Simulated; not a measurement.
# ThPb3 (Pm-3m): electron–phonon coupling and resistivity

Wanted: the electron–phonon coupling λ, α²F(ω) and the phonon-limited resistivity of ThPb3 (Pm-3m), on meshes from cheap to dear.

Calculated with an electronic-structure code; DFT PBEsol, scalar-relativistic, plane waves, PAW; PAW set soft_1.

## 1. Starting point

It takes space group Pm-3m (No. 221, cubic). Conventional cell: a = 4.855 Å, b = 4.855 Å, c = 4.855 Å, α = 90.00°, β = 90.00°, γ = 90.00°. Nearest to Th lie 12 Pb at 3.43 Å. Nearest to Pb lie 4 Th at 3.43 Å and 8 Pb at 3.43 Å. Farther neighbours are not listed.

## 2. Ground state at the measured cell

The cubic cell is held at the measured volume, so this step is a single point, with the mesh and smearing of its input.

Input file input.yaml:

```yaml
crystal:
  lattice:
    - [4.855, 0.0, 0.0]
    - [0.0, 4.855, 0.0]
    - [0.0, 0.0, 4.855]
  atoms:
    - { symbol: Th, position: [0.0, 0.0, 0.0] }
    - { symbol: Pb, position: [0.0, 0.5, 0.5] }
    - { symbol: Pb, position: [0.5, 0.0, 0.5] }
    - { symbol: Pb, position: [0.5, 0.5, 0.0] }
kpoints:
  mp_grid: { grid: [6, 6, 6] }
hamiltonian:
  xc: pbesol
  pseudopotentials: { kind: paw, paw: { folder: soft_1 }, xc_functional: pbe }
scf:
  occupations: { method: gaussian, width: 0.1 }
output:
  forces: true
  stress: true
  eigenvalues: true
```

On the command line:

```console
dft run input.yaml --threads 16 --pin off --max-ram 92160MiB --backend cuda --events-out ev --progress --plain --runs-dir out --max-vram 78GiB
```

Numbers of over 12 decimals in the logs are rounded to 6 here.

Output:

```text
Engine: dft, aarch64-unknown-linux-gnu
Pseudopotentials: kind: paw
Pseudopotential: Th, paw, valence charge 12, recommended cutoff 420 eV (normal), soft_1/Th.paw
Pseudopotential: Pb, paw, valence charge 14, recommended cutoff 420 eV (normal), soft_1/Pb.paw
Functional definition: PBEsol
  exchange = pbesol_x
  correlation = pbesol_c
device memory: the entry about to start is reckoned to put 1.5 GiB on a device that reports 163.2 GiB free (of which the cap on the GPU budget leaves the run 78.0 GiB)
GPU FFT provider: cuFFT
GPU libraries: cuBLAS 13.8.1, cuFFT 12.4.0, cuSOLVER 12.3.2
GPU matrix products: emulated (plane waves: as basis.precision tells), large ones in fixed point in workspaces of 1.00 GiB
Crystal: 4 atoms, lattice volume = 114.437 Å³
Basis set: ecut = 420 eV, 2205 PW (Γ), exchange–correlation on 72×72×72 points (8 copies of the dense FFT grid, shifted against one another)
Bands: 33, of which v1, the nominal top of the filled ones, is band 27 counted from 1 (26 counted from 0)
Symmetry: 48 space group operations
Space group: Pm-3m (ITA 221), of the structure as read, at distance tolerance 4.9e-5 Å
k-points: 20 of 216
Non-local potential: Th, projectors of the file, l = 0: 3, l = 1: 2, l = 2: 2, l = 3: 3
Non-local potential: Pb, projectors of the file, l = 0: 2, l = 1: 2, l = 2: 2, l = 3: 1
PAW form: soft (Blöchl's): semilocal exchange-correlation on the pseudo side does not see the compensation charge
PAW frozen core: Th, regenerated for the run's functional, and the local potential with it (the file was generated under x = pbe(κ = 0.804, μ = 0.219515), c = pbe(β = 0.066725))
PAW frozen core: Pb, regenerated for the run's functional, and the local potential with it (the file was generated under x = pbe(κ = 0.804, μ = 0.219515), c = pbe(β = 0.066725))
PAW one-centre angular grid: Th, 590 points (default); XC on 64 Gauss nodes
PAW one-centre angular grid: Pb, 590 points (default); XC on 64 Gauss nodes
Initial density: superposition of atomic densities (chi_scale 0.1, normalization cell, long waves kept (reshape's long-wave potential 0.00 eV rms))
Initial wavefunctions: pseudopotential atomic-orbital guess
GPU buffer pool allocated for 46656 grid points (all kernels)
GPU transforms: local potential and band sums: pruned to the plane-wave sphere, on 36×36×36
Functional: x = pbesol(κ = 0.804, μ = 0.123457), c = pbesol(β = 0.046)
SCF iter   1: F=—  HF=-48336.899139 eV  |F-HF|=—  |Δ(HF+E_count)|=         —  Δρ=6.54e-2  dr2=1.70e1  ethr=3.10e-3  ⟨swp⟩=5.3  Hψ=2497  notcnv=0
preconditioner: auto → Kerker (q_TF=auto, 2.407 Å⁻¹)  [metal: Δε(μ)=0.063 eV  Ē_g=12.239 eV  σ=0.100 eV  W_gap=0.33  n_scr=26 (ndim 8)  ℏωp=25.0 eV  f_vac=0.000  D(μ)=6.82/eV (n_scr^D=80)]
SCF iter   2: F=—  HF=-48335.088022 eV  |F-HF|=—  |Δ(HF+E_count)|=    1.81e0  Δρ=3.14e-2  dr2=4.42e0  ethr=3.10e-3  ⟨swp⟩=4.0  Hψ=1479  notcnv=0
preconditioner: auto → Resta (q_TF=auto, 2.407 Å⁻¹)  ε∞=4.6  [insulator: Δε(μ)=0.119 eV  Ē_g=13.216 eV  σ=0.100 eV  W_gap=0.53  n_scr=26 (ndim 8)  ℏωp=25.0 eV  f_vac=0.000  D(μ)=3.03/eV (n_scr^D=18)  ε∞_Penn≈4.6]
SCF iter   3: F=—  HF=-48334.306495 eV  |F-HF|=—  |Δ(HF+E_count)|=   7.82e-1  Δρ=9.64e-3  dr2=3.04e-1  ethr=3.10e-3  ⟨swp⟩=3.5  Hψ=1841  notcnv=0
SCF iter   4: F=—  HF=-48334.257280 eV  |F-HF|=—  |Δ(HF+E_count)|=   4.92e-2  Δρ=3.07e-3  dr2=1.49e-2  ethr=5.63e-4  ⟨swp⟩=3.2  Hψ=1107  notcnv=0
SCF iter   5: F=—  HF=-48334.253895 eV  |F-HF|=—  |Δ(HF+E_count)|=   3.39e-3  Δρ=5.20e-4  dr2=5.55e-4  ethr=2.75e-5  ⟨swp⟩=2.0  Hψ=1315  notcnv=0
SCF iter   6: F=—  HF=-48334.253686 eV  |F-HF|=—  |Δ(HF+E_count)|=   2.09e-4  Δρ=1.30e-4  dr2=2.40e-5  ethr=1.03e-6  ⟨swp⟩=2.2  Hψ=1206  notcnv=0
SCF iter   7: F=—  HF=-48334.253787 eV  |F-HF|=—  |Δ(HF+E_count)|=   1.01e-4  Δρ=2.12e-5  dr2=9.64e-7  ethr=4.44e-8  ⟨swp⟩=2.0  Hψ=1137  notcnv=0
SCF iter   8: F=-48334.253786 eV  HF=-48334.253786 eV  |F-HF|=6.60e-8  |Δ(HF+E_count)|=   1.08e-7  Δρ=6.19e-6  dr2=7.91e-8  ethr=1.85e-10  ⟨swp⟩=10.1  Hψ=4233  notcnv=0
SCF 1 converged in 8 iterations: F = -48334.253786 eV  dr2 = 7.91e-8
  greatest PAW one-centre occupation: 0.979 electrons in one spin orbital (limit 2), on the Th atom at site 0 (counted from 0), in its partial waves of l = 0
SCF converged after 8 iterations
Free energy (F): -48334.253786 eV
Harris-Foulkes:  -48334.253786 eV  (|F-HF|=6.60e-8)
Internal energy: -48334.235761 eV  (E = F + TS)
E sigma→0 (E₀):  -48334.244774 eV
Entropy (-TS):   -0.018025 eV (-4.506 meV/atom)
Fermi energy:    13.450305 eV
--- Per-component energies (eV) ---
  E_band       = -35.245000
  E_kinetic    = 1106.802627
  E_local      = -3119.190509  (includes V_loc(G=0)·N_el)
  E_nonlocal   = 1075.917835
  E_hartree    = 1182.999811
  E_xc         = -1204.112415
  E_vxc        = -591.566310  (∫ρ·V_xc dr)
  E_paw        = -42410.316857  (= ΣΔE_a)
  E_vpaw       = -873.207198  (= ΣTr[D̂ρ^β])
  E_aug_tail   = -0.000026  (compensation charges beyond the density's cutoff)
  E_ewald      = -4966.659845
  E_core_change = 0.323617  (= ΣΔE_core)
  E_smearing   = -0.018025  (= −TS)
  E_closure    = 0.000000  (closes the sum)
  Σ components = -48334.253786   (vs F -48334.253786, Δ=0.00e0)
--- Forces (eV/Å), atoms counted from 1 ---
  atom   1  Th     0.00000000    -0.00000000     0.00000000
  atom   2  Pb     0.00000000     0.00000000     0.00000000
  atom   3  Pb     0.00000000    -0.00000000    -0.00000000
  atom   4  Pb     0.00000000    -0.00000000     0.00000000
  max |Σ_I F_I| component: 8.13e-23 eV/Å
--- Stress (GPa, compression-positive) ---
       -0.882899      -0.000000       0.000000
        0.000000      -0.882899       0.000000
        0.000000       0.000000      -0.882899
  P = ⅓ Tr σ = -0.8829 GPa (-8.829 kbar)
--- Band table (eV; the first three rows and the last of 20) ---
  k-point 0: bands = [... 23 lower, 10.9069, 10.9069, 13.7183, 13.7183, 13.7183, 14.7658, 14.7658, 14.8746, ... 2 higher]
  k-point 1: bands = [... 23 lower, 10.8928, 11.1893, 12.7602, 13.3779, 13.3779, 14.8607, 14.8842, 15.0845, ... 2 higher]
  k-point 2: bands = [... 23 lower, 10.8006, 11.6949, 11.9697, 13.1872, 13.1872, 14.7182, 14.9065, 15.0660, ... 2 higher]
  k-point 19: bands = [... 23 lower, 10.7902, 10.7902, 10.7902, 14.8463, 14.8463, 14.8463, 14.9136, 15.0728, ... 2 higher]
```

Wall time 1.5 s (1 × NVIDIA GB200 with 16 threads of Arm Neoverse V2, shared host); peak memory 1.1 GiB.

In the SCF lines HF is the Harris–Foulkes energy and dr2 the Hartree energy of the density residual, in eV; the loop may stop once dr2 is under the threshold and the program's other checks hold. Hψ counts applications of the Hamiltonian.

Numbers from this step:

```
pressure          : -0.8829 GPa
volume per atom   : 28.61 Å³/atom
metallic on mesh  : yes
gap on the k-mesh : 0 eV
```

The run ends at a pressure of -0.88 GPa.

## 3. Ground state at the measured cell

The cubic cell is held at the measured volume, so this step is a single point, with the mesh and smearing of its input.

Edit input.yaml of step 2 so:

```diff
@@ -16,3 +16,3 @@
 scf:
-  occupations: { method: gaussian, width: 0.1 }
+  occupations: { method: methfessel_paxton, width: 0.2 }
 output:
```

Output:

```text
[the first part of the log is left out]
Fermi energy:    13.461412 eV
[...]
--- Stress (GPa, compression-positive) ---
       -0.884470      -0.000000      -0.000000
        0.000000      -0.884470       0.000000
       -0.000000       0.000000      -0.884470
  P = ⅓ Tr σ = -0.8845 GPa (-8.845 kbar)
--- Band table (eV; the first three rows and the last of 20) ---
[...]
```

Run time: 1.3 s. Hardware: 1 × NVIDIA GB200 with 16 threads; peak memory 1.1 GiB; 2.2 s of CPU time.

Numbers from this step:

* pressure: -0.8845 GPa

Against step 2 (now occupations Methfessel-Paxton and smearing width 0.2 eV), the free energy moves by +1.8 meV an atom.

## 4. Coupling and resistivity: q 2×2×2, k 4×4×4, scattering 8×8×8

Phonons, couplings and the Boltzmann equation in one run.

input.yaml, the sections that differ from step 3:

```yaml
kpoints:
  mp_grid: { grid: [4, 4, 4] }
output:
  eigenvalues: true
phonons:
  method: dfpt
  qmesh: [2, 2, 2]
  temperatures: { t_max: 400, t_step: 50 }
  qpath:
    path:
      - [[0.0, 0.0, 0.0], [0.0, 0.5, 0.0], [0.5, 0.5, 0.0], [0.0, 0.0, 0.0], [0.5, 0.5, 0.5], [0.0, 0.5, 0.0]]
      - [[0.5, 0.5, 0.5], [0.5, 0.5, 0.0]]
    npoints: 6
  electrical_resistivity:
    mesh: [8, 8, 8]
    temperatures: [20.0, 50.0, 80.0, 100.0, 150.0, 200.0, 273.0, 300.0, 400.0]
  superconductivity: { mesh: [8, 8, 8] }
# crystal, hamiltonian, scf: as in step 3
```

Output:

```text
[the first part of the log is left out]
  E_local      = -3120.301714  (includes V_loc(G=0)·N_el)
  E_nonlocal   = 1076.409161
  E_hartree    = 1183.603539
  E_xc         = -1204.062280
  E_vxc        = -591.503187  (∫ρ·V_xc dr)
  E_paw        = -42410.584294  (= ΣΔE_a)
  E_vpaw       = -873.542134  (= ΣTr[D̂ρ^β])
  E_aug_tail   = -0.000026  (compensation charges beyond the density's cutoff)
  E_ewald      = -4966.659845
  E_core_change = 0.323617  (= ΣΔE_core)
  E_smearing   = -0.032858  (= −TS)
  E_closure    = -0.000000  (closes the sum)
  Σ components = -48334.146294   (vs F -48334.146294, Δ=0.00e0)
--- Band table (eV; the first three rows and the last of 10) ---
  k-point 0: bands = ["-26.6979", "-4.5476", "-4.5476", "-4.5476", "-3.5287", "-3.5287", "-3.5287", "-3.5264", "-3.3375", "-3.3375", "-3.2452", "-3.2452", "-3.2452", "-3.1949", "-3.1949", "-3.0231", "-3.0231", "-3.0231", "-3.0182", "1.9789", "6.5460", "6.5460", "10.9130", "10.9130", "10.9130", "13.7256", "13.7256", "13.7256", "14.7622", "14.7622", "14.8713", "14.8713", "14.8713", "15.1098", "15.3708", "15.5671", "15.5671", "15.5671", "17.3704"]
  k-point 1: bands = ["-26.6972", "-4.6761", "-4.6083", "-4.6083", "-3.5170", "-3.4536", "-3.4460", "-3.4460", "-3.3058", "-3.2940", "-3.2571", "-3.2222", "-3.1943", "-3.1781", "-3.1781", "-3.0967", "-3.0967", "-3.0536", "-3.0231", "2.4844", "5.5745", "6.6924", "10.8613", "10.8613", "11.5314", "12.1690", "13.2324", "13.2324", "14.8643", "14.8915", "15.0931", "15.2176", "15.2176", "15.4090", "15.5536", "15.7727", "15.7727", "16.5358", "17.1476"]
  k-point 2: bands = ["-26.6964", "-4.7897", "-4.6622", "-4.6622", "-3.5041", "-3.3465", "-3.2976", "-3.2767", "-3.2767", "-3.2730", "-3.2702", "-3.2633", "-3.2633", "-3.2242", "-3.1991", "-3.1111", "-3.1111", "-3.1098", "-3.0231", "3.5862", "4.1053", "6.8664", "10.7287", "10.7287", "11.2731", "12.7345", "13.2381", "13.2381", "14.0564", "14.9165", "15.0716", "15.2895", "15.2895", "15.5343", "15.5443", "15.6384", "16.1404", "16.1404", "16.1497"]
  k-point 9: bands = ["-26.6942", "-4.6254", "-4.6254", "-4.6254", "-3.4269", "-3.4269", "-3.4269", "-3.4010", "-3.3592", "-3.3592", "-3.3592", "-3.2396", "-3.2396", "-3.2396", "-3.1986", "-3.1986", "-3.0368", "-3.0368", "-3.0368", "4.9561", "4.9561", "4.9561", "8.8499", "10.7921", "10.7921", "10.7921", "14.8610", "14.8610", "14.8610", "14.9113", "15.0893", "15.0893", "15.0893", "15.3655", "16.0395", "16.0395", "16.6991", "16.6991", "16.6991"]
--- Phonons (Γ-DFPT): 3 representative perturbations + reference (Σ response iterations 18) ---
  ASR residual: 1.946e-5 → 0.000e0 eV/Å²; symmetrization residual: 5.377e-11 eV/Å²
  ASR residual per site (eV/Å²): 1.95e-5 1.06e-5 1.06e-5 1.06e-5
  Γ frequencies (cm⁻¹): 0.00 0.00 0.00 66.70 66.70 66.70 70.87 70.87 70.87 97.03 97.03 97.03
--- Phonons (arbitrary-q DFPT): 4 irreducible q on the 2×2×2 mesh ---
  q = [0.0000, 0.0000, 0.0000] (star 1, of the zone-centre solve; hermiticity 3.41e-12, symmetrization 1.36e-11): -0.00 -0.00 0.00 66.70 66.70 66.70 70.87 70.87 70.87 97.03 97.03 97.03
  q = [0.0000, 0.0000, -0.5000] (star 3, 7 solved perturbations in 90 linear systems a pass and spin channel, the states on 18 of 64 k-point pairs; hermiticity 4.83e-12, symmetrization 3.75e-12): -42.16 40.21 40.21 41.48 41.48 51.46 53.72 72.15 72.15 85.88 89.19 89.19
  q = [0.0000, -0.5000, -0.5000] (star 3, 7 solved perturbations in 90 linear systems a pass and spin channel, the states on 18 of 64 k-point pairs; hermiticity 1.80e-12, symmetrization 8.37e-13): 20.49 20.49 31.84 51.97 59.06 61.08 72.08 72.14 75.56 75.56 81.49 81.49
  q = [-0.5000, -0.5000, -0.5000] (star 1, 3 solved perturbations in 36 linear systems a pass and spin channel, the states on 10 of 64 k-point pairs; hermiticity 2.55e-11, symmetrization 3.58e-12): 9.94 9.94 9.94 39.30 39.30 57.35 57.35 57.35 66.85 98.26 98.26 98.26
  sum rule: each row above includes the acoustic sum rule's correction from the zone centre's row sums; it moved no ω² by more than (0.15 cm⁻¹)²
  mesh force constants: q→R imaginary residual 1.96e-17; ASR residual 1.946e-5 → 0.000e0 eV/Å²; symmetrization residual 4.885e-15 eV/Å²
  interpolated dispersion: 38 rows × 12 modes
  density of states and harmonic sums: on the 14×14×14 q-mesh, interpolated from the force constants of a 2×2×2 supercell (no non-analytic term)
  largest difference from the sums on the solved wave vectors: F 1.25e-2 eV, S 4.00e-5 and C_V 9.56e-6 eV/K
  zero-point energy: 0.042539 eV/cell   skipped modes (ω ≤ 0): 70, of them read as no rigid motion or as one in doubt: 67 (6.461e-1 modes/cell left out, lowest -42.16 cm⁻¹)   left out of the sums: 5.39e-2 of the cell's modes: C_V's classical limit lies that fraction below 3 k_B per atom; for a crystal, a wire or a layer, F and S can be off by more, and a phonons.interpolated_qmesh denser along its periods is the remedy for the sampling
```

Run time: 6.5 s. Hardware: 1 × NVIDIA GB200 with 16 threads; peak memory 1.5 GiB.

The run ended with an error.

The program's message: “electrical resistivity: the mode of lowest frequency at the wavevector [0.0000, 0.0000, -0.5000] is imaginary, -42.16 cm⁻¹ (written negative): the force constants describe an unstable lattice; relax t …”

The run stops because a mode is imaginary on the scattering mesh, where no scattering rate is defined; denser k meshes, other smearings and, between solved wavevectors, finer q meshes show whether the instability is real.

(Part 1 of 3 ends here.)

[Logs are printed without paths, hosts, clocks, repeated set-up lines and the standing remarks that a program may print on its own settings, such as how far it seeks lower states.]

[Hosts, paths, dates, database ids (printed as entryN), source tags and the programs' standing remarks are cut or masked in the printed files.]
